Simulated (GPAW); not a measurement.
# A Mn chain with one O atom in line: converging a transmission, part 4 of 4

How do the numerical settings move the conductance of a Mn chain with one O atom in line?

GPAW 26.7.0; GPAW LCAO, PAW setups; Landauer transmission from Green's functions with principal layers (ASE), zero bias.

So far, conductance (G₀): step 2 (the reference run) 1.22; step 13 (broadening 1.00e-6 eV) 1.23; step 14 (broadening 0.001 eV) 1.17; step 15 (broadening 0.01 eV) 0.754; step 16 (broadening 0.05 eV) 0.220.

### Step 18. Grid spacing: h = 0.3

The real-space grid carries density and potential; a coarse one breaks translation symmetry along the lead and scatters electrons that should pass.

This step: GPAW LCAO, PAW setups; Landauer transmission from Green's functions with principal layers (ASE), zero bias (GPAW 26.7.0).

File run.py:

```python
import json
import numpy as np
from ase import Atoms
from ase.transport.calculators import TransportCalculator
from gpaw import GPAW, FermiDirac
from gpaw.lcao.tools import get_lcao_hamiltonian
from scipy.linalg import eigh

# The junction with lead layers at both ends, along the third cell vector
device = Atoms(
    ['Mn', 'Mn', 'Mn', 'Mn', 'Mn', 'Mn', 'O', 'Mn', 'Mn', 'Mn', 'Mn', 'Mn', 'Mn'],
    positions=[
        [4.50000, 4.50000, 1.25000],
        [4.50000, 4.50000, 3.75000],
        [4.50000, 4.50000, 6.25000],
        [4.50000, 4.50000, 8.75000],
        [4.50000, 4.50000, 11.25000],
        [4.50000, 4.50000, 13.75000],
        [4.50000, 4.50000, 15.43990],
        [4.50000, 4.50000, 17.12980],
        [4.50000, 4.50000, 19.62980],
        [4.50000, 4.50000, 22.12980],
        [4.50000, 4.50000, 24.62980],
        [4.50000, 4.50000, 27.12980],
        [4.50000, 4.50000, 29.62980]],
    cell=[[9.0, 0.0, 0.0], [0.0, 9.0, 0.0], [0.0, 0.0, 30.8798]],
    pbc=True,
    magmoms=[4.0, 4.0, 4.0, 4.0, 4.0, 4.0, 0.0, 4.0, 4.0, 4.0, 4.0, 4.0, 4.0])

# One principal layer of the lead: the first 4 atoms of the device
lead = Atoms(
    ['Mn', 'Mn', 'Mn', 'Mn'],
    positions=[
        [4.50000, 4.50000, 1.25000],
        [4.50000, 4.50000, 3.75000],
        [4.50000, 4.50000, 6.25000],
        [4.50000, 4.50000, 8.75000]],
    cell=[[9.0, 0.0, 0.0], [0.0, 9.0, 0.0], [0.0, 0.0, 10.0]],
    pbc=True,
    magmoms=[4.0, 4.0, 4.0, 4.0])

settings = dict(mode='lcao', basis='dzp', xc='LDA', h=0.3,
                occupations=FermiDirac(0.1), maxiter=250,
                mixer=dict(beta=0.05, nmaxold=8, weight=100.0),
                convergence=dict(density=0.0001))
energies = np.arange(-2, 2 + 1e-9, 0.05)
eta = 0.0001
n1, n2 = 1, 1
# k and -k transmit alike, so half of the mesh across the current serves
mesh = [(i, j) for i in range(n1) for j in range(n2) if (i, j) <= (-i % n1, -j % n2)]
weights = np.array([1 if (i, j) == (-i % n1, -j % n2) else 2 for i, j in mesh]) / (n1 * n2)


def ground_state(atoms, size, txt):
    atoms.calc = GPAW(kpts={'size': size, 'gamma': True}, symmetry={'tolerance': 1e-3}, txt=txt, **settings)
    atoms.get_potential_energy()
    return atoms.calc.get_fermi_level()


def blocks(atoms, fermi, points, nz, cells):
    """H - E_F S and S between cell 0 and the cells above it, at each point across the current."""
    kz = np.arange(nz) / nz
    calc = atoms.calc.fixed_density(kpts=[(*k, z) for k in points for z in kz], symmetry='off', txt=None)
    H, S = get_lcao_hamiltonian(calc)
    H = (H - fermi * S).reshape(len(H), len(points), nz, *S.shape[1:])
    S = S.reshape(H.shape[1:])
    phases = [np.exp(-2j * np.pi * kz * R) / nz for R in cells]
    return [(np.einsum('skzij,z->ksij', H, p), np.einsum('kzij,z->kij', S, p)) for p in phases]


def pair(a, b):
    return np.block([[a, b], [b.T.conj(), a]])


def count_channels(h, s, cells, nk=240):
    """Half the number of times that the lead's bands cross each energy, unfolded to its shortest repeat."""
    b = len(h) // cells
    bands = []
    for k in (np.arange(nk + 1) + 0.5) / nk:
        hk, sk = h[:b, :b].copy(), s[:b, :b].copy()
        for R in range(1, cells):
            phase, block = np.exp(2j * np.pi * k * R), slice(R * b, (R + 1) * b)
            hk += h[:b, block] * phase + (h[:b, block] * phase).T.conj()
            sk += s[:b, block] * phase + (s[:b, block] * phase).T.conj()
        bands.append(eigh(hk, sk, eigvals_only=True))
    below = np.array(bands)[:, :, None] < energies
    return (below[1:] != below[:-1]).sum((0, 1)) / 2


fermi_lead = ground_state(lead, (1, 1, 11), 'lead.txt')
fermi_device = ground_state(device, (1, 1, 3), 'device.txt')
T, channels, eigen, tail, misfit, shifts = [], [], [], 0.0, 0.0, []
for first in range(0, len(mesh), 328):
    points = [(i / n1, j / n2) for i, j in mesh[first:first + 328]]
    (H0k, S0k), (H1k, S1k), (H2k, _) = blocks(lead, fermi_lead, points, 5, range(3))
    [(Hk, Sk)] = blocks(device, fermi_device, points, 2, [0])
    tail = max(tail, abs(H2k).max())
    for H0, S0, H1, S1, H, S in zip(H0k, S0k, H1k, S1k, Hk, Sk):
        n = len(S0)
        # Shift the lead onto the potential of the device's first layer
        shift = ((H[:, 0, 0] - H0[:, 0, 0]) / S0[0, 0]).real.mean()
        shifts.append(shift)
        misfit = max(misfit, abs(H[:, :n, :n] - H0 - shift * S0).max())
        Tk, Ck, Ek = [], [], []
        for s in range(len(H)):
            t = s % len(H0)  # a lead without moments serves both spins
            h1, s1 = pair(H0[t] + shift * S0, H1[t] + shift * S1), pair(S0, S1)
            leads = dict(h1=h1, s1=s1, energies=energies, eta=eta, eta1=eta, eta2=eta)
            calc = TransportCalculator(h=H[s], s=S, eigenchannels=0, **leads)
            Tk.append(calc.get_transmission())
            Ck.append(count_channels(h1, s1, 8))
        T.append(Tk)
        channels.append(Ck)
        eigen.append(Ek)
T, channels = np.array(T), np.array(channels)
mean, open_channels = np.einsum('kse,k->se', T, weights), np.einsum('kse,k->se', channels, weights)

print(f'basis functions: device {len(S)}, principal layer {n}')
print(f'Fermi level: lead {fermi_lead:.4f} eV, device {fermi_device:.4f} eV; lead shifted by {np.mean(shifts):.4f} eV')
print(f'largest coupling past the next layer {tail:.2e} eV, largest misfit of the first layer {misfit:.3f} eV')
print('  E-E_F (eV)   ' + 'T up        T down      channels up  channels down')
for e, t, c in zip(energies, mean.T, open_channels.T):
    print(f'{e:10.3f}  ', *[f'{x:11.4e}' for x in t], *[f'{x:9.4f}' for x in c])

kT = 8.617333e-5 * 77
fine = np.linspace(energies[0], energies[-1], 4001)
both = np.exp(np.interp(fine, energies, np.log(np.maximum(mean.sum(0) * 2 / len(mean), 1e-30))))
fermi = lambda mu: 1 / (1 + np.exp(np.clip((fine - mu) / kT, -200, 200)))
slope = fermi(0) * (1 - fermi(0)) / kT
G = np.trapezoid(both * slope, fine) / 2
seebeck = -np.trapezoid(both * slope * fine, fine) / (2 * G * 77) * 1e6
print(f'conductance at 77 K: {G:.5g} G0 a cell; thermopower {seebeck:.4g} uV/K')
bias = [0.1, 0.2, 0.5, 1.0, 1.5, 2.0]
current = [38.74 * np.trapezoid(both * (fermi(V / 2) - fermi(-V / 2)), fine) for V in bias]
for V, I in zip(bias, current):
    print(f'current from the zero-bias T(E) at {V} V: {I:.5g} uA')
zero = abs(energies).argmin()
json.dump(dict(energies=energies.tolist(), T=mean.tolist(), channels=open_channels.tolist(), G=G, seebeck=seebeck,
               bias=bias, current=current, tail=tail, misfit=misfit, shift=np.mean(shifts), n_device=len(S), n_lead=n,
               fermi=[fermi_lead, fermi_device], energy=device.get_potential_energy(),
               moments=device.get_magnetic_moments().tolist(), mesh=mesh, weights=weights.tolist(),
               T_k=T[:, :, zero].tolist(), eigen=np.array(eigen[0]).tolist()), open('result.json', 'w'))
```

The run is started by

```sh
$ OMP_NUM_THREADS=1 OPENBLAS_NUM_THREADS=1 python run.py
```

The log of the run:

```text
basis functions: device 361, principal layer 116
Fermi level: lead -2.4577 eV, device -2.5617 eV; lead shifted by -0.0140 eV
largest coupling past the next layer 1.50e-07 eV, largest misfit of the first layer 0.062 eV
  E-E_F (eV)   T up        T down      channels up  channels down
    -2.000    2.1200e+00  3.8684e-02    4.0000    1.0000
    -1.950    2.0120e+00  4.0542e-02    4.0000    1.0000
    -1.900    1.9002e+00  4.2264e-02    4.0000    1.0000
    -1.850    1.7865e+00  4.3845e-02    4.0000    1.0000
    -1.800    1.7173e+00  4.5285e-02    4.0000    1.0000
    -1.750    1.5695e+00  4.6589e-02    4.0000    1.0000
    -1.700    1.4748e+00  4.7762e-02    4.0000    1.0000
    -1.650    1.3731e+00  4.8812e-02    4.0000    1.0000
    -1.600    1.2857e+00  4.9750e-02    4.0000    1.0000
    -1.550    1.2038e+00  5.0583e-02    4.0000    1.0000
    -1.500    1.1166e+00  5.1320e-02    4.0000    1.0000
    -1.450    8.8387e-01  5.1969e-02    4.0000    1.0000
    -1.400    7.6879e-01  5.2536e-02    3.0000    1.0000
    -1.350    6.7906e-01  5.3029e-02    3.0000    1.0000
    -1.300    7.5282e-01  5.3450e-02    1.0000    1.0000
    -1.250    8.8161e-01  5.3805e-02    1.0000    1.0000
[...]
1.650    3.0709e-01  1.0167e+00    3.0000    2.0000
     1.700    2.9091e-01  5.6025e-01    3.0000    1.0000
     1.750    2.8465e-01  6.4551e-01    2.0000    1.0000
     1.800    2.8242e-01  7.0923e-01    2.0000    1.0000
     1.850    2.7884e-01  7.4772e-01    2.0000    1.0000
     1.900    2.7408e-01  7.7123e-01    2.0000    1.0000
     1.950    2.6833e-01  7.8405e-01    2.0000    1.0000
     2.000    2.6176e-01  7.8837e-01    2.0000    1.0000
conductance at 77 K: 1.1797 G0 a cell; thermopower -0.1753 uV/K
current from the zero-bias T(E) at 0.1 V: 9.3004 uA
current from the zero-bias T(E) at 0.2 V: 17.483 uA
current from the zero-bias T(E) at 0.5 V: 37.238 uA
current from the zero-bias T(E) at 1.0 V: 69.116 uA
current from the zero-bias T(E) at 1.5 V: 103.54 uA
current from the zero-bias T(E) at 2.0 V: 141.78 uA
```

Run time: 98 s. Hardware: 1 thread of Arm Neoverse V2, shared host; peak memory 0.63 GiB.

Numbers from this step:

| Property | Result |
| --- | --- |
| conductance | 1.180 G₀ |
| largest coupling past the next principal layer | 1.50e-7 eV |
| largest misfit of the first principal layer | 0.06205 eV |
| shift that aligns the lead | -0.01398 eV |
| transmission at the Fermi level, spin up | 0.3293 |
| transmission at the Fermi level, spin down | 2.001 |
| lead channels, spin down | 4 |

Each spin. Table of transmission, zone mean by energy, zero at the Fermi level:

```tsv
energy (eV)	T, spin up	T, spin down
-2.00	2.12	0.0387
-1.90	1.90	0.0423
-1.80	1.72	0.0453
-1.70	1.47	0.0478
-1.55	1.20	0.0506
-1.45	0.884	0.0520
-1.35	0.679	0.0530
-1.25	0.882	0.0538
-1.15	0.998	0.0543
-1.05	0.949	0.0546
-0.90	0.787	0.0547
-0.80	0.687	0.0547
-0.70	0.605	0.0548
-0.60	0.538	0.0555
-0.50	0.485	0.0576
-0.40	0.441	0.0627
-0.25	0.388	0.0897
-0.15	0.362	0.389
-0.05	0.339	2.15
0.00	0.329	2.00
0.05	0.320	2.18
0.15	0.303	2.44
0.25	0.288	2.46
0.40	0.267	2.53
0.50	0.253	2.61
0.60	0.244	2.67
0.70	0.273	2.72
0.80	0.311	2.76
0.90	0.344	2.81
1.05	0.367	2.90
1.15	0.369	2.85
1.25	0.366	2.62
1.35	0.359	1.02
1.45	0.348	1.02
1.55	0.332	1.02
1.70	0.291	0.560
1.80	0.282	0.709
1.90	0.274	0.771
2.00	0.262	0.788
```

Crossings of the lead's bands, unfolded to its shortest repeat. The open channels, zone mean by energy, zero at the Fermi level:

```tsv
energy (eV)	channels, spin up	channels, spin down
-2.00	4	1
-1.85	4	1
-1.70	4	1
-1.60	4	1
-1.45	4	1
-1.30	1	1
-1.15	1	1
-1.05	1	1
-0.90	1	1
-0.75	1	1
-0.60	1	1
-0.50	1	1
-0.35	1	1
-0.20	1	1
-0.05	1	4
0.00	1	4
0.05	1	4
0.20	1	4
0.35	1	4
0.50	1	4
0.60	3	4
0.75	3	4
0.90	3	4
1.05	3	6
1.15	3	6
1.30	3	6
1.45	3	2
1.60	3	2
1.70	3	1
1.85	2	1
2.00	2	1
```

Not self-consistent under bias; the bias window is split evenly. Table of current through one cell, from the zero-bias transmission by bias:

```tsv
bias (V)	current through one cell, from the zero-bias transmission (μA)
0.100	9.30
0.200	17.5
0.500	37.2
1.000	69.1
1.500	104
2.000	142
```

The conductance, 1.18 G₀, lies 3.4 % below that of the base run.

### Step 19. Varying the grid spacing

Changes to run.py since step 18:

```diff
@@ -41,3 +41,3 @@
 
-settings = dict(mode='lcao', basis='dzp', xc='LDA', h=0.3,
+settings = dict(mode='lcao', basis='dzp', xc='LDA', h=0.26,
                 occupations=FermiDirac(0.1), maxiter=250,
```

The log of the run:

```text
basis functions: device 361, principal layer 116
Fermi level: lead -2.4581 eV, device -2.5611 eV; lead shifted by -0.0141 eV
largest coupling past the next layer 1.49e-07 eV, largest misfit of the first layer 0.062 eV
  E-E_F (eV)   T up        T down      [channel counts left out]
    -2.000    2.1332e+00  4.0707e-02
    -1.950    2.0301e+00  4.2694e-02
    -1.900    1.9233e+00  4.4545e-02
    -1.850    1.8144e+00  4.6251e-02
    -1.800    1.6926e+00  4.7809e-02
    -1.750    1.5937e+00  4.9223e-02
    -1.700    1.4802e+00  5.0497e-02
    -1.650    1.3858e+00  5.1638e-02
    -1.600    1.2905e+00  5.2655e-02
    -1.550    1.2012e+00  5.3557e-02
    -1.500    1.1091e+00  5.4352e-02
    -1.450    8.9629e-01  5.5050e-02
    -1.400    7.5182e-01  5.5657e-02
    -1.350    6.4164e-01  5.6180e-02
    -1.300    7.1803e-01  5.6623e-02
    -1.250    8.4997e-01  5.6991e-02
[...]
1.650    3.0343e-01  1.0161e+00
     1.700    2.8599e-01  9.9614e-01
     1.750    2.7652e-01  6.5693e-01
     1.800    2.7405e-01  7.1976e-01
     1.850    2.7022e-01  7.5796e-01
     1.900    2.6520e-01  7.8129e-01
     1.950    2.5918e-01  7.9410e-01
     2.000    2.5234e-01  7.9859e-01
conductance at 77 K: 1.209 G0 a cell; thermopower -0.04179 uV/K
current from the zero-bias T(E) at 0.1 V: 9.5082 uA
current from the zero-bias T(E) at 0.2 V: 17.934 uA
current from the zero-bias T(E) at 0.5 V: 37.905 uA
current from the zero-bias T(E) at 1.0 V: 70.348 uA
current from the zero-bias T(E) at 1.5 V: 105.29 uA
current from the zero-bias T(E) at 2.0 V: 144.03 uA
```

Run time: 2 min. Hardware: 1 thread; peak memory 0.9 GiB.

This step gave:

| Quantity | Value |
| --- | --- |
| conductance | 1.209 G₀ |
| largest coupling past the next principal layer | 1.49e-7 eV |
| largest misfit of the first principal layer | 0.06218 eV |
| shift that aligns the lead | -0.01413 eV |
| transmission at the Fermi level, spin up | 0.3513 |
| transmission at the Fermi level, spin down | 2.040 |

Each spin. The transmission, zone mean by energy, zero at the Fermi level:

```tsv
energy (eV)	T, spin up	T, spin down
-2.00	2.13	0.0407
-1.90	1.92	0.0445
-1.80	1.69	0.0478
-1.70	1.48	0.0505
-1.55	1.20	0.0536
-1.45	0.896	0.0551
-1.35	0.642	0.0562
-1.25	0.850	0.0570
-1.15	0.992	0.0575
-1.10	0.996	0.0577
-1.05	0.970	0.0578
-0.90	0.824	0.0578
-0.80	0.725	0.0577
-0.70	0.642	0.0578
-0.60	0.573	0.0585
-0.50	0.517	0.0606
-0.40	0.471	0.0660
-0.25	0.416	0.0949
-0.15	0.387	0.282
-0.05	0.362	2.18
0.00	0.351	2.04
0.05	0.341	2.20
0.15	0.323	2.46
0.25	0.307	2.47
0.40	0.284	2.54
0.50	0.270	2.61
0.60	0.258	2.67
0.70	0.285	2.72
0.80	0.322	2.76
0.90	0.354	2.81
1.05	0.376	2.90
1.10	0.377	2.88
1.15	0.376	2.84
1.25	0.370	2.59
1.35	0.361	1.03
1.45	0.348	1.03
1.55	0.330	1.02
1.70	0.286	0.996
1.80	0.274	0.720
1.90	0.265	0.781
2.00	0.252	0.799
```

Not self-consistent under bias; the bias window is split evenly. The current through one cell, from the zero-bias transmission by bias:

```tsv
bias (V)	current through one cell, from the zero-bias transmission (μA)
0.100	9.51
0.200	17.9
0.500	37.9
1.000	70.3
1.500	105
2.000	144
```

The conductance, 1.21 G₀, lies 1.0 % below that of the base run.

### Step 20. Grid spacing: h = 0.22

Changes to run.py since step 19:

```diff
@@ -41,3 +41,3 @@
 
-settings = dict(mode='lcao', basis='dzp', xc='LDA', h=0.26,
+settings = dict(mode='lcao', basis='dzp', xc='LDA', h=0.22,
                 occupations=FermiDirac(0.1), maxiter=250,
```

The log of the run:

```text
basis functions: device 361, principal layer 116
Fermi level: lead -2.4585 eV, device -2.5614 eV; lead shifted by -0.0126 eV
largest coupling past the next layer 1.47e-07 eV, largest misfit of the first layer 0.060 eV
  E-E_F (eV)   T up        T down      [channel counts left out]
    -2.000    2.1316e+00  4.1114e-02
    -1.950    2.0293e+00  4.3076e-02
    -1.900    1.9241e+00  4.4897e-02
[...]
1.950    2.5881e-01  7.9532e-01
     2.000    2.5216e-01  7.9946e-01
conductance at 77 K: 1.2388 G0 a cell; thermopower -0.3561 uV/K
current from the zero-bias T(E) at 0.1 V: 9.6347 uA
current from the zero-bias T(E) at 0.2 V: 18.07 uA
current from the zero-bias T(E) at 0.5 V: 37.984 uA
current from the zero-bias T(E) at 1.0 V: 70.502 uA
current from the zero-bias T(E) at 1.5 V: 105.51 uA
current from the zero-bias T(E) at 2.0 V: 144.33 uA
```

Wall time 2.3 min (1 thread); peak memory 1.1 GiB.

The conductance, 1.24 G₀, lies 1.5 % above that of the base run.

### Step 21. Grid spacing: h = 0.16

Changes to run.py since step 20:

```diff
@@ -41,3 +41,3 @@
 
-settings = dict(mode='lcao', basis='dzp', xc='LDA', h=0.22,
+settings = dict(mode='lcao', basis='dzp', xc='LDA', h=0.16,
                 occupations=FermiDirac(0.1), maxiter=250,
```

The log of the run:

```text
basis functions: device 361, principal layer 116
Fermi level: lead -2.4587 eV, device -2.5614 eV; lead shifted by -0.0131 eV
largest coupling past the next layer 1.48e-07 eV, largest misfit of the first layer 0.061 eV
  E-E_F (eV)   T up        T down      [channel counts left out]
    -2.000    2.1307e+00  4.1019e-02
    -1.950    2.0284e+00  4.2980e-02
    -1.900    1.9235e+00  4.4799e-02
[...]
1.950    2.5662e-01  7.9492e-01
     2.000    2.4990e-01  7.9908e-01
conductance at 77 K: 1.2391 G0 a cell; thermopower -0.3292 uV/K
current from the zero-bias T(E) at 0.1 V: 9.6285 uA
current from the zero-bias T(E) at 0.2 V: 18.063 uA
current from the zero-bias T(E) at 0.5 V: 37.996 uA
current from the zero-bias T(E) at 1.0 V: 70.449 uA
current from the zero-bias T(E) at 1.5 V: 105.4 uA
current from the zero-bias T(E) at 2.0 V: 144.17 uA
```

The job ended after 4.6 min (1 thread; peak memory 2.6 GiB).

The conductance, 1.24 G₀, lies 1.5 % above that of the base run.

### Step 22. Grid spacing: h = 0.14

Changes to run.py since step 21:

```diff
@@ -41,3 +41,3 @@
 
-settings = dict(mode='lcao', basis='dzp', xc='LDA', h=0.16,
+settings = dict(mode='lcao', basis='dzp', xc='LDA', h=0.14,
                 occupations=FermiDirac(0.1), maxiter=250,
```

The log of the run:

```text
basis functions: device 361, principal layer 116
Fermi level: lead -2.4588 eV, device -2.5613 eV; lead shifted by -0.0129 eV
largest coupling past the next layer 1.48e-07 eV, largest misfit of the first layer 0.059 eV
  E-E_F (eV)   T up        T down      [channel counts left out]
    -2.000    2.1309e+00  4.0983e-02
    -1.950    2.0270e+00  4.2936e-02
    -1.900    1.9187e+00  4.4752e-02
[...]
1.950    2.5617e-01  7.9345e-01
     2.000    2.4944e-01  7.9777e-01
conductance at 77 K: 1.1811 G0 a cell; thermopower -0.2429 uV/K
current from the zero-bias T(E) at 0.1 V: 9.3739 uA
current from the zero-bias T(E) at 0.2 V: 17.818 uA
current from the zero-bias T(E) at 0.5 V: 37.757 uA
current from the zero-bias T(E) at 1.0 V: 70.258 uA
current from the zero-bias T(E) at 1.5 V: 105.22 uA
current from the zero-bias T(E) at 2.0 V: 143.96 uA
```

Elapsed: 6 min, on 1 thread; peak memory 3.8 GiB.

Each spin. Table of transmission, zone mean by energy, zero at the Fermi level:

```tsv
energy (eV)	T, spin up	T, spin down
-2.000	2.13	0.0410
-1.800	1.80	0.0480
-1.600	1.30	0.0527
-1.400	0.748	0.0558
-1.200	0.943	0.0574
-1.100	0.996	0.0578
-1.000	0.928	0.0580
-0.800	0.727	0.0578
-0.600	0.575	0.0584
-0.400	0.471	0.0658
-0.200	0.402	0.124
0.000	0.352	1.97
0.200	0.315	2.47
0.400	0.285	2.54
0.600	0.258	2.67
0.800	0.322	2.76
1.000	0.371	2.86
1.100	0.376	2.88
1.200	0.372	2.71
1.400	0.354	1.03
1.600	0.316	1.02
1.800	0.271	0.720
2.000	0.249	0.798
```

The conductance, 1.18 G₀, lies 3.2 % below that of the base run.

### Step 23. Convergence in the grid spacing

The runs and the base run on one axis.

This step: convergence of the conductance (GPAW 26.7.0).

Conductance against grid spacing:

```tsv
grid spacing (Å)	conductance (G₀)
0.1400	1.18
0.1600	1.24
0.1800	1.22
0.2200	1.24
0.2600	1.21
0.3000	1.18
```

### Step 24. What came out

| Property | Result |
| --- | --- |
| conductance at the base settings | 1.22 G₀ |
| range over the k-points along the lead (2 to 30) | 0.698 to 1.25 G₀ |
| range over the smearing (0.01 to 0.4 eV) | 0.374 to 1.46 G₀ |
| range over the broadening (1.0e-6 to 0.05 eV) | 0.220 to 1.23 G₀ |
| range over the grid spacing (0.14 to 0.3 Å) | 1.18 to 1.24 G₀ |

**Reading.** At the base settings the conductance, averaged at 77 K, is 1.22 G₀. In the k-points along the lead, the last two values still differ by over 3 %, so convergence isn't shown. The smearing of the SCF moves the conductance between 0.374 and 1.46 G₀; a narrow width also needs more k-points. In the broadening, 1.0e-4 eV already gives the conductance within 3 % of the finest value tried; currents at finite bias may need more. In the grid spacing, the last two values still differ by over 3 %, so convergence isn't shown. T is read at the junction's Fermi level after the lead is aligned to it, so the test of the lead's mesh is blind to a shift of the lead's own level, and the junction's own mesh wasn't varied. Over the ranges tried, the broadening moves it most, counted as a ratio. The geometry was built from estimated bond lengths and not relaxed, so the numbers describe this model structure. The moments started parallel, and no other order was tried; chains of Cr or Mn atoms, among others, may prefer antiparallel neighbours. An evenly spaced straight chain is an idealisation: free chains tend to dimerise, zigzag or, where a band edge lies near the Fermi level, turn magnetic. The currents use the zero-bias T(E) throughout, which holds only while the bias is small against the distance to the nearest feature. One magnetic start was tried; another order may lie lower. The thermopower isn't quoted: it samples T(E) farther from the Fermi level than the conductance does, and the energy grid wasn't tested for it.

[Logs are printed without paths, hosts, clocks, repeated set-up lines and the standing remarks that a program may print on its own settings, such as how far it seeks lower states.]

[Hosts, paths, dates, database ids (printed as entryN), source tags and the programs' standing remarks are cut or masked in the printed files.]
